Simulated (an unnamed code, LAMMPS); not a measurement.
# Molecular dynamics of glassy 45P2O5-55ZnO (mol %) (85 atoms), part 2 of 3

Wanted: a short trajectory of glassy 45P2O5-55ZnO (mol %) (85 atoms) with its pair distributions.

unnamed code; Kohn-Sham DFT, PBE, PAW (set soft_2), plane waves.

The cell: 18 P, 11 Zn and 56 O. The quench rate of 500 K/ps is orders of magnitude faster than experiment. The network of bonds at the start is that of the classical potential that made the cell. Sampling is at Γ alone, for a cell whose shortest periodic width is 11 Å.

So far. Step 3 (Dynamics at 900 K): Mean square displacement from the first frame to the last: P 0.100 Å², Zn 0.37 Å², O 0.25 Å².

## (3) Dynamics at 900 K (continued)

The mean square displacement by time lag:

| time lag (fs) | O (Å²) | P (Å²) | Zn (Å²) |
| --- | --- | --- | --- |
| 1.0 | 1.3e-4 | 7.1e-5 | 2.9e-5 |
| 5.0 | 0.00309 | 0.00173 | 7.1e-4 |
| 10.0 | 0.0114 | 0.00626 | 0.00282 |
| 15.0 | 0.0230 | 0.0121 | 0.00624 |
| 19.0 | 0.0330 | 0.0168 | 0.00985 |
| 24.0 | 0.0456 | 0.0220 | 0.0153 |
| 29.0 | 0.0578 | 0.0263 | 0.0218 |
| 33.0 | 0.0675 | 0.0292 | 0.0277 |
| 38.0 | 0.0795 | 0.0321 | 0.0356 |
| 43.0 | 0.0907 | 0.0343 | 0.0443 |
| 48.0 | 0.101 | 0.0361 | 0.0535 |
| 52.0 | 0.108 | 0.0376 | 0.0612 |
| 57.0 | 0.116 | 0.0399 | 0.0713 |
| 62.0 | 0.124 | 0.0434 | 0.0818 |
| 66.0 | 0.131 | 0.0470 | 0.0904 |
| 71.0 | 0.140 | 0.0523 | 0.101 |
| 76.0 | 0.150 | 0.0578 | 0.113 |
| 81.0 | 0.159 | 0.0629 | 0.124 |
| 85.0 | 0.167 | 0.0664 | 0.134 |
| 90.0 | 0.175 | 0.0702 | 0.146 |
| 95.0 | 0.183 | 0.0734 | 0.158 |
| 99.0 | 0.190 | 0.0758 | 0.167 |
| 104.0 | 0.197 | 0.0786 | 0.179 |
| 109.0 | 0.205 | 0.0816 | 0.191 |
| 114.0 | 0.212 | 0.0847 | 0.203 |

Over the second half of 228 fs the temperature averages 877 K with swings of 52 K r.m.s. The conserved energy stays within 0.21 meV/atom, peak to peak. From first frame to last Zn has the largest mean square displacement, 0.37 Å² at the end; the farthest move is 0.91 Å. The count of bonds goes from 115 in the first frame to 113 in the last, by one set of cutoffs: 4 pairs passed out of them and 2 came within. The run spans 0.23 ps, too short for its means to be equilibrium values.

## (4) Local order late in the run

The g(r) is a mean over the second half; what follows it is taken at the last frame.

Density 3.07 g/cm³, 13.84 Å³ an atom.

Mean of 14 frames. g(r), total and by pair (bins of 0.2 Å):

| r (Å) | total | O-O | O-P | O-Zn | P-P | P-Zn | Zn-Zn |
| --- | --- | --- | --- | --- | --- | --- | --- |
| 1.40 | 0.81 | 0.00 | 2.90 | 0.00 | 0.00 | 0.00 | 0.00 |
| 1.60 | 2.69 | 0.00 | 9.60 | 0.02 | 0.00 | 0.00 | 0.00 |
| 1.80 | 0.60 | 0.00 | 1.00 | 1.88 | 0.00 | 0.00 | 0.00 |
| 2.00 | 0.73 | 0.00 | 0.06 | 4.21 | 0.00 | 0.00 | 0.00 |
| 2.20 | 0.26 | 0.07 | 0.00 | 1.37 | 0.00 | 0.00 | 0.00 |
| 2.40 | 0.76 | 1.58 | 0.01 | 0.41 | 0.00 | 0.00 | 0.00 |
| 2.60 | 1.45 | 3.17 | 0.04 | 0.35 | 0.00 | 0.14 | 0.00 |
| 2.80 | 0.64 | 1.20 | 0.09 | 0.21 | 0.41 | 0.79 | 0.00 |
| 3.00 | 0.87 | 1.11 | 0.32 | 0.48 | 2.44 | 1.95 | 0.00 |
| 3.20 | 1.05 | 1.02 | 0.59 | 0.80 | 1.94 | 3.83 | 0.46 |
| 3.40 | 1.04 | 0.84 | 1.05 | 1.21 | 0.13 | 2.55 | 1.98 |
| 3.60 | 0.89 | 0.78 | 1.25 | 0.75 | 0.16 | 0.59 | 2.02 |
| 3.80 | 0.96 | 0.68 | 1.38 | 1.23 | 0.57 | 0.42 | 1.59 |
| 4.00 | 1.06 | 0.69 | 1.75 | 1.21 | 0.82 | 0.51 | 0.55 |
| 4.20 | 1.15 | 0.82 | 1.57 | 1.50 | 0.98 | 0.76 | 0.65 |
| 4.40 | 1.12 | 0.93 | 1.10 | 1.43 | 1.66 | 1.09 | 1.58 |
| 4.60 | 1.06 | 1.07 | 0.90 | 1.21 | 1.31 | 1.22 | 1.13 |
| 4.80 | 1.04 | 1.19 | 0.83 | 0.89 | 1.55 | 0.90 | 1.23 |
| 5.00 | 1.04 | 1.25 | 0.76 | 0.81 | 1.53 | 1.07 | 1.00 |
| 5.20 | 0.99 | 1.19 | 0.78 | 0.73 | 1.25 | 0.95 | 1.12 |

Bonds by pair of elements; cutoffs follow the first minimum of g(r), held within bounds set by covalent radii, and pairs that aren't listed don't count as bonded:

| pair A-B | cutoff (Å) | bonds | mean length (Å) | spread (Å) | shortest (Å) | B about A | A about B |
| --- | --- | --- | --- | --- | --- | --- | --- |
| O-P | 2.11 | 72 | 1.58 | 0.086 | 1.42 | 1.29 | 4 |
| O-Zn | 2.43 | 41 | 2.04 | 0.154 | 1.76 | 0.732 | 3.73 |

How many atoms have how many bonded neighbours:

| element | mean | 1 | 2 | 3 | 4 | 5 |
| --- | --- | --- | --- | --- | --- | --- |
| O | 2.02 | 4 | 47 | 5 | 0 | 0 |
| P | 4 | 0 | 0 | 0 | 18 | 0 |
| Zn | 3.73 | 0 | 0 | 4 | 6 | 1 |

Bond angles, per cent of each kind in bins of 5°:

| angle (°) | O-P-O | O-Zn-O | P-O-Zn | P-O-P |
| --- | --- | --- | --- | --- |
| 70–75 | 0.0 | 3.5 | 0.0 | 0.0 |
| 75–80 | 0.0 | 5.2 | 0.0 | 0.0 |
| 80–85 | 0.0 | 13.8 | 0.0 | 0.0 |
| 85–90 | 0.0 | 6.9 | 2.4 | 0.0 |
| 90–95 | 1.8 | 1.7 | 0.0 | 0.0 |
| 95–100 | 10.2 | 8.6 | 2.4 | 0.0 |
| 100–105 | 23.1 | 0.0 | 0.0 | 0.0 |
| 105–110 | 24.1 | 15.5 | 7.3 | 0.0 |
| 110–115 | 15.7 | 3.5 | 9.8 | 0.0 |
| 115–120 | 16.7 | 12.1 | 7.3 | 0.0 |
| 120–125 | 6.5 | 8.6 | 9.8 | 0.0 |
| 125–130 | 0.9 | 5.2 | 14.6 | 6.2 |
| 130–135 | 0.9 | 1.7 | 7.3 | 12.5 |
| 135–140 | 0.0 | 0.0 | 19.5 | 31.2 |
| 140–145 | 0.0 | 1.7 | 4.9 | 18.8 |
| 145–150 | 0.0 | 1.7 | 2.4 | 12.5 |
| 150–155 | 0.0 | 5.2 | 7.3 | 12.5 |
| 155–160 | 0.0 | 3.5 | 2.4 | 0.0 |
| 160–165 | 0.0 | 1.7 | 2.4 | 0.0 |
| 165–170 | 0.0 | 0.0 | 0.0 | 6.2 |

Bond angles (no mean is given where the spread exceeds 20°):

| angle | count | mean (°) | spread (°) |
| --- | --- | --- | --- |
| O-P-O | 108 | 109 | 7.9 |
| O-Zn-O | 58 | - | - |
| P-O-Zn | 41 | 129 | 16.2 |
| P-O-P | 16 | 142 | 9.3 |
| Zn-O-Zn | 5 | 104 | 7.1 |

Oxygen atoms by the number of network formers (Si, P, Ge, B, Al, As, Ga) bound to them:

| network formers bound to O | O atoms | per cent |
| --- | --- | --- |
| 0 | 0 | 0 |
| 1 | 40 | 71.4 |
| 2 | 16 | 28.6 |

Network units: each former by its oxygen neighbours and how many of them bridge to another former:

| former | O neighbours | bridging O | atoms |
| --- | --- | --- | --- |
| P | 4 | 0 | 2 |
| P | 4 | 1 | 5 |
| P | 4 | 2 | 7 |
| P | 4 | 3 | 3 |
| P | 4 | 4 | 1 |

Bond length by coordination (bonds to H left out):

| element | coordination | atoms | mean bond length (Å) |
| --- | --- | --- | --- |
| O | 1 | 4 | 1.51 |
| O | 2 | 47 | 1.72 |
| O | 3 | 5 | 1.97 |
| Zn | 3 | 4 | 1.93 |
| Zn | 4 | 6 | 2.07 |
| Zn | 5 | 1 | 2.15 |

Rings of the network by King's shortest-path rule, up to 12 atoms, one path for each pair of neighbours; H, halogens, alkali and alkaline-earth atoms are left out, and the last column divides by all other atoms, bonded or not:

| ring size (atoms) | rings | per network atom |
| --- | --- | --- |
| 4 | 2 | 0.024 |
| 6 | 2 | 0.024 |
| 8 | 4 | 0.047 |
| 10 | 10 | 0.118 |
| 12 | 22 | 0.259 |

First main peaks of g(r), for some of the pairs, lie near 2.6 Å (O-O), 1.6 Å (O-P), 2.0 Å (O-Zn), 3.1 Å (P-P) and 3.3 Å (P-Zn). Counting bonds as in the table, 84 % of O atoms have 2, all P atoms have 4 and 55 % of Zn atoms have 4 bonded neighbours. The O-P-O angle averages 109° with a spread of 8°. Counting bonds to P alone, not to Zn, 29 % of the oxygens join two of these atoms and 71 % one. The commonest P unit has 4 oxygens, 2 of them shared with other formers (7 of 18 atoms). Rings of 12 atoms are the most common (55 % of those counted); sizes run from 4 to 12, where the search stops.

## (5) Single point at the last frame

The last frame is solved again with fuller output, to read the electronic structure of a thermally displaced geometry.

Contents of input.yaml:

```yaml
crystal:
  lattice:
    - [10.5564, 0.0, 0.0]
    - [0.0, 10.5564, 0.0]
    - [0.0, 0.0, 10.5564]
  atoms:
    - { symbol: P, position: [0.72921, 0.04469, 0.85385] }
    - { symbol: P, position: [0.71353, 0.87894, 0.36956] }
    - { symbol: P, position: [0.18414, 0.12949, 0.94622] }
    - { symbol: P, position: [0.66263, 0.2744, 0.24116] }
    - { symbol: P, position: [0.38851, 0.14159, 0.30436] }
    - { symbol: P, position: [0.1543, 0.44987, 0.83007] }
    - { symbol: P, position: [0.19296, 0.72423, 0.85567] }
    - { symbol: P, position: [0.7267, 0.59946, 0.9008] }
    - { symbol: P, position: [0.858, 0.93782, 0.09251] }
    - { symbol: P, position: [0.32514, 0.86232, 0.23916] }
    - { symbol: P, position: [0.84362, 0.95821, 0.6126] }
    - { symbol: P, position: [0.01665, 0.16561, 0.19451] }
    - { symbol: P, position: [0.34987, 0.10105, 0.58063] }
    - { symbol: P, position: [0.97629, 0.45895, 0.51044] }
    - { symbol: P, position: [0.43083, 0.66695, 0.41622] }
    - { symbol: P, position: [0.55553, 0.29808, 0.64266] }
    - { symbol: P, position: [0.32682, 0.42215, 0.06572] }
    - { symbol: P, position: [0.08652, 0.75145, 0.11832] }
    - { symbol: Zn, position: [0.11492, 0.41079, 0.25456] }
    - { symbol: Zn, position: [0.35861, 0.96517, 0.87031] }
    - { symbol: Zn, position: [0.51003, 0.63986, 0.09556] }
    - { symbol: Zn, position: [0.06893, 0.19752, 0.6724] }
    - { symbol: Zn, position: [0.87359, 0.32264, 0.87506] }
    - { symbol: Zn, position: [0.82012, 0.24077, 0.48367] }
    - { symbol: Zn, position: [0.27181, 0.43425, 0.54808] }
    - { symbol: Zn, position: [0.55746, 0.59839, 0.66111] }
    - { symbol: Zn, position: [0.5362, 0.26168, 0.96972] }
    - { symbol: Zn, position: [0.93313, 0.66395, 0.72957] }
    - { symbol: Zn, position: [0.72506, 0.56756, 0.33636] }
    - { symbol: O, position: [0.82387, 0.15538, 0.85743] }
    - { symbol: O, position: [0.98622, 0.30602, 0.16337] }
    - { symbol: O, position: [0.63326, 0.40556, 0.28681] }
    - { symbol: O, position: [0.98384, 0.86003, 0.07215] }
    - { symbol: O, position: [0.13966, 0.13691, 0.09199] }
    - { symbol: O, position: [0.90053, 0.82918, 0.60501] }
    - { symbol: O, position: [0.74412, 0.74436, 0.40901] }
    - { symbol: O, position: [0.33197, 0.56622, 0.45321] }
    - { symbol: O, position: [0.91323, 0.08654, 0.62627] }
    - { symbol: O, position: [0.22703, 0.58106, 0.79975] }
    - { symbol: O, position: [0.38047, 0.30138, 0.08985] }
    - { symbol: O, position: [0.57921, 0.91795, 0.34539] }
    - { symbol: O, position: [0.67071, 0.64037, 0.03175] }
    - { symbol: O, position: [0.41627, 0.24579, 0.59068] }
    - { symbol: O, position: [0.20552, 0.36763, 0.72173] }
    - { symbol: O, position: [0.21059, 0.14487, 0.57196] }
    - { symbol: O, position: [0.34294, 0.01416, 0.22479] }
    - { symbol: O, position: [0.86425, 0.66539, 0.89791] }
    - { symbol: O, position: [0.55227, 0.43398, 0.59264] }
    - { symbol: O, position: [0.3884, 0.06428, 0.43578] }
    - { symbol: O, position: [0.54089, 0.30281, 0.78709] }
    - { symbol: O, position: [0.79357, 0.94497, 0.95752] }
    - { symbol: O, position: [0.25848, 0.48042, 0.17723] }
    - { symbol: O, position: [0.51908, 0.18449, 0.27584] }
    - { symbol: O, position: [0.77935, 0.96074, 0.46695] }
    - { symbol: O, position: [0.07557, 0.77794, 0.80609] }
    - { symbol: O, position: [0.74515, 0.45227, 0.91481] }
    - { symbol: O, position: [0.34638, 0.78818, 0.36642] }
    - { symbol: O, position: [0.01183, 0.4446, 0.82782] }
    - { symbol: O, position: [0.00686, 0.65172, 0.18608] }
    - { symbol: O, position: [0.06951, 0.13573, 0.3272] }
    - { symbol: O, position: [0.90533, 0.08559, 0.13995] }
    - { symbol: O, position: [0.60154, 0.06877, 0.89636] }
    - { symbol: O, position: [0.93575, 0.34566, 0.59082] }
    - { symbol: O, position: [0.67827, 0.25311, 0.10271] }
    - { symbol: O, position: [0.07247, 0.20599, 0.87572] }
    - { symbol: O, position: [0.75211, 0.1947, 0.32592] }
    - { symbol: O, position: [0.39432, 0.80071, 0.1334] }
    - { symbol: O, position: [0.65272, 0.20819, 0.59217] }
    - { symbol: O, position: [0.315, 0.78352, 0.87918] }
    - { symbol: O, position: [0.10877, 0.4141, 0.45878] }
    - { symbol: O, position: [0.41078, 0.51151, 0.99594] }
    - { symbol: O, position: [0.20488, 0.39489, 0.96567] }
    - { symbol: O, position: [0.18508, 0.98502, 0.93771] }
    - { symbol: O, position: [0.51946, 0.63337, 0.29901] }
    - { symbol: O, position: [0.32986, 0.16393, 0.9107] }
    - { symbol: O, position: [0.65537, 0.65898, 0.7822] }
    - { symbol: O, position: [0.86957, 0.46706, 0.40514] }
    - { symbol: O, position: [0.17599, 0.85708, 0.19201] }
    - { symbol: O, position: [0.74434, 0.9623, 0.73261] }
    - { symbol: O, position: [0.78539, 0.87925, 0.20185] }
    - { symbol: O, position: [0.1369, 0.6797, 0.99077] }
    - { symbol: O, position: [0.99705, 0.58302, 0.5855] }
    - { symbol: O, position: [0.29999, 0.25094, 0.31766] }
    - { symbol: O, position: [0.50476, 0.71065, 0.5437] }
    - { symbol: O, position: [0.38331, 0.01968, 0.68817] }
kpoints:
  mp_grid: { grid: [1, 1, 1] }
hamiltonian:
  xc: pbe
scf:
  occupations: { method: fermi_dirac, width: 0.05 }
output:
  forces: true
  stress: true
  populations: intrinsic
  dos:
    method: { smearing: { sigma: 0.08 } }
    de: 0.1
    projected: { site_lists: { O: [O], P: [P], Zn: [Zn] } }
  eigenvalues: true
  write_density: true
  write_potential: true
  volumetric_format: npy
```

The run is started by

```console
> dft run input.yaml --threads 4 --pin off --max-ram 8192MiB --backend cpu --events-out ev --progress --plain --runs-dir out
```

Numbers of over 12 decimals in the logs are rounded to 6 here.

Log:

```text
[...]
Crystal: 85 atoms, lattice volume = 1176.380 Å³
Basis set: ecut = 420 eV, 22983 PW (Γ), exchange–correlation on 144×144×144 points (8 copies of the dense FFT grid, shifted against one another)
Bands: 364, of which v1, the nominal top of the filled ones, is band 279 counted from 1 (278 counted from 0)
Symmetry: 1 space group operations
[...]
k-points: 1
[...]
SCF iter   1: F=—  HF=-81899.192604 eV  |F-HF|=—  |Δ(HF+E_count)|=         —  Δρ=3.63e-3  dr2=1.92e-1  ethr=1.77e-3  ⟨swp⟩=7.0  Hψ=1702  notcnv=0  defer=74
[...]
SCF iter  11: F=-81899.161176 eV  HF=-81899.161176 eV  |F-HF|=6.53e-9  |Δ(HF+E_count)|=   8.72e-9  Δρ=1.13e-6  dr2=1.94e-8  ethr=1.79e-11  ⟨swp⟩=23.0  Hψ=3657  notcnv=0
SCF 1 converged in 11 iterations: F = -81899.161176 eV  dr2 = 1.94e-8
[...]
WARN: The input density's exchange-correlation potential varies sharply where the density is thin. Do not read a vacuum level from v_tot or v_xc, or from such a field of the output density. On a cell that repeats whose density bears no net charge and no dipole along the vacuum's axis use v_es (v_loc + v_h of the components); [...]
SCF converged after 11 iterations
Free energy (F): -81899.161176 eV
[...]
Internal energy: -81899.161176 eV  (E = F + TS)
E sigma→0 (E₀):  -81899.161176 eV
Fermi energy:    4.618688 eV
[...]
--- Forces (eV/Å), atoms counted from 1 ---
  atom   1  P      3.74030726     2.55459693     0.87002209
  atom   2  P     -3.75155070    -2.57153951    -1.41083114
  atom   3  P     -0.24218027     0.66820651    -0.04506975
  atom   4  P     -0.82607291    -1.66398090     1.95128758
  atom   5  P     -2.89831245     1.58059922     2.11792609
  atom   6  P      1.10366057    -2.36588665     0.90165963
  atom   7  P     -1.18830431    -1.80924884     0.69822533
  atom   8  P      2.76397806     0.26058013     1.21863003
  atom   9  P      2.16425221     1.48360590     0.55380918
  atom  10  P      0.59096984     0.30823287    -2.45299100
  atom  11  P      1.95549424    -0.07747295    -0.41037541
  atom  12  P      4.85227571     1.29236794     1.08879021
  atom  13  P     -2.09563632     4.30219752    -1.50748080
  atom  14  P     -0.12544222     2.09841317    -0.82638915
[...]
atom  84  O     -2.07155409     0.55235564    -3.88226638
  atom  85  O      1.09849771    -1.61183248     0.05558518
  max |Σ_I F_I| component: 3.54e-5 eV/Å
--- Stress (GPa, compression-positive) ---
       -1.078044      -0.518161      -0.450744
       -0.518164      -0.958687       0.019399
       -0.450743       0.019399      -2.901300
  P = ⅓ Tr σ = -1.6460 GPa (-16.460 kbar)
--- Band table (eV) ---
[...]
--- intrinsic populations: 85 sites ---
  site symbol       q [e]
     0      P      2.8146
     1      P      2.9064
     2      P      2.9815
[...]
84      O      6.9870
  spilling = -0.000000 (of n_electrons = 558.000000)
```

It took 27 s on 4 threads of Arm Neoverse V1, shared host; peak memory 1.5 GiB.

The program notes that the exchange-correlation potential is rough where the density is thin.

The run gave:

* free energy: -81899.1612 eV
* free energy per atom: -963.5195 eV/atom
* SCF cycles: 11
* pressure: -1.646 GPa
* r.m.s. force component: 1.452 eV/Å
* longest force: 6.202 eV/Å
* Fermi energy: 4.619 eV
* gap (highest filled to lowest empty level): 2.107 eV

Neighbours are counted within 2.11 Å (O-P), 2.43 Å (O-Zn), the cutoffs taken from the dynamics.

Length of the force by element and coordination:

| element | coordination | atoms | mean length of the force (eV/Å) | spread | least | most |
| --- | --- | --- | --- | --- | --- | --- |
| O | all | 56 | 2.04 | 1.14 | 0.338 | 6.20 |
| O | 1 | 4 | 2.29 | 0.920 | 0.980 | 3.40 |
| O | 2 | 47 | 2.01 | 1.21 | 0.338 | 6.20 |
| O | 3 | 5 | 2.11 | 0.501 | 1.53 | 3.04 |
| P | all | 18 | 3.26 | 1.21 | 0.712 | 5.14 |
| Zn | all | 11 | 1.06 | 0.360 | 0.468 | 1.70 |
| Zn | 3 | 4 | 1.29 | 0.340 | 0.755 | 1.70 |
| Zn | 4 | 6 | 0.956 | 0.323 | 0.468 | 1.52 |
| Zn | 5 | 1 | 0.805 | 0 | 0.805 | 0.805 |

Intrinsic-atomic-orbital charges by element and coordination:

| element | coordination | atoms | mean charge (e) | spread | least | most |
| --- | --- | --- | --- | --- | --- | --- |
| O | all | 56 | -0.974 | 0.0916 | -1.10 | -0.795 |
| O | 1 | 4 | -0.919 | 0.0221 | -0.955 | -0.898 |
| O | 2 | 47 | -0.970 | 0.0942 | -1.10 | -0.795 |
| O | 3 | 5 | -1.06 | 0.0292 | -1.09 | -1.02 |
| P | all | 18 | 2.11 | 0.0476 | 2.02 | 2.19 |
| Zn | all | 11 | 1.50 | 0.0125 | 1.48 | 1.51 |
| Zn | 3 | 4 | 1.51 | 0.0097 | 1.49 | 1.51 |
| Zn | 4 | 6 | 1.50 | 0.0127 | 1.48 | 1.51 |
| Zn | 5 | 1 | 1.49 | 0 | 1.49 | 1.49 |

Density of states as counts of states in windows of 1 eV (from the Fermi level), total and the larger projections:

| from (eV) | to (eV) | total | O p | Zn d | P p | O s |
| --- | --- | --- | --- | --- | --- | --- |
| -18 | -17 | 0.1 | 0.0 | 0.0 | 0.0 | 0.1 |
| -17 | -15 | 0.0 | 0.0 | 0.0 | 0.0 | 0.0 |
| -15 | -14 | 2.0 | 1.1 | 0.0 | 0.2 | 0.3 |
| -14 | -13 | 4.0 | 2.3 | 0.0 | 0.5 | 0.5 |
| -13 | -12 | 7.2 | 4.3 | 0.0 | 1.1 | 0.8 |
| -12 | -11 | 6.6 | 4.0 | 0.1 | 1.1 | 0.6 |
| -11 | -10 | 12.9 | 8.2 | 0.2 | 2.4 | 1.0 |
| -10 | -9 | 7.4 | 4.3 | 0.8 | 0.5 | 0.8 |
| -9 | -8 | 22.8 | 13.6 | 3.7 | 2.2 | 1.6 |
| -8 | -7 | 41.5 | 23.0 | 11.2 | 3.5 | 2.3 |
| -7 | -6 | 95.9 | 30.4 | 58.5 | 2.7 | 2.3 |
| -6 | -5 | 58.6 | 29.9 | 21.7 | 2.4 | 2.6 |
| -5 | -4 | 51.0 | 39.2 | 6.1 | 2.1 | 1.7 |
| -4 | -3 | 59.8 | 51.4 | 3.9 | 1.6 | 0.9 |
| -3 | -2 | 53.2 | 48.5 | 2.3 | 0.8 | 0.3 |
| -2 | -1 | 22.9 | 21.5 | 0.6 | 0.3 | 0.1 |
| -1 | 0 | 0.3 | 0.3 | 0.0 | 0.0 | 0.0 |
| 0 | 1 | 0.4 | 0.1 | 0.0 | 0.0 | 0.1 |
| 1 | 2 | 3.6 | 0.6 | 0.0 | 0.6 | 0.6 |
| 2 | 3 | 9.2 | 1.6 | 0.0 | 1.0 | 1.1 |
| 3 | 4 | 14.1 | 2.4 | 0.1 | 1.8 | 1.4 |
| 4 | 5 | 17.2 | 2.8 | 0.0 | 4.0 | 1.5 |

The curve was stored every 0.10 eV, coarse against its broadening of 0.08 eV, so these counts are rough.

Between -25 and -18 eV lie 112 more states.

The levels nearest the highest filled one (over half full), pooled over k-points and spins:

| level less the highest filled one (eV) | occupation |
| --- | --- |
| -0.600 | 2 |
| -0.491 | 2 |
| -0.296 | 2 |
| -0.228 | 2 |
| -0.195 | 2 |
| 0 | 2 |
| 2.11 | 0 |
| 2.86 | 0 |
| 3.22 | 0 |
| 3.58 | 0 |
| 3.79 | 0 |
| 3.90 | 0 |

(Continued in part 3 of 3.)

[Logs are printed without paths, hosts, clocks, repeated set-up lines and the standing remarks that a program may print on its own settings, such as how far it seeks lower states.]

[Hosts, paths, dates, database ids (printed as entryN), source tags and the programs' standing remarks are cut or masked in the printed files.]
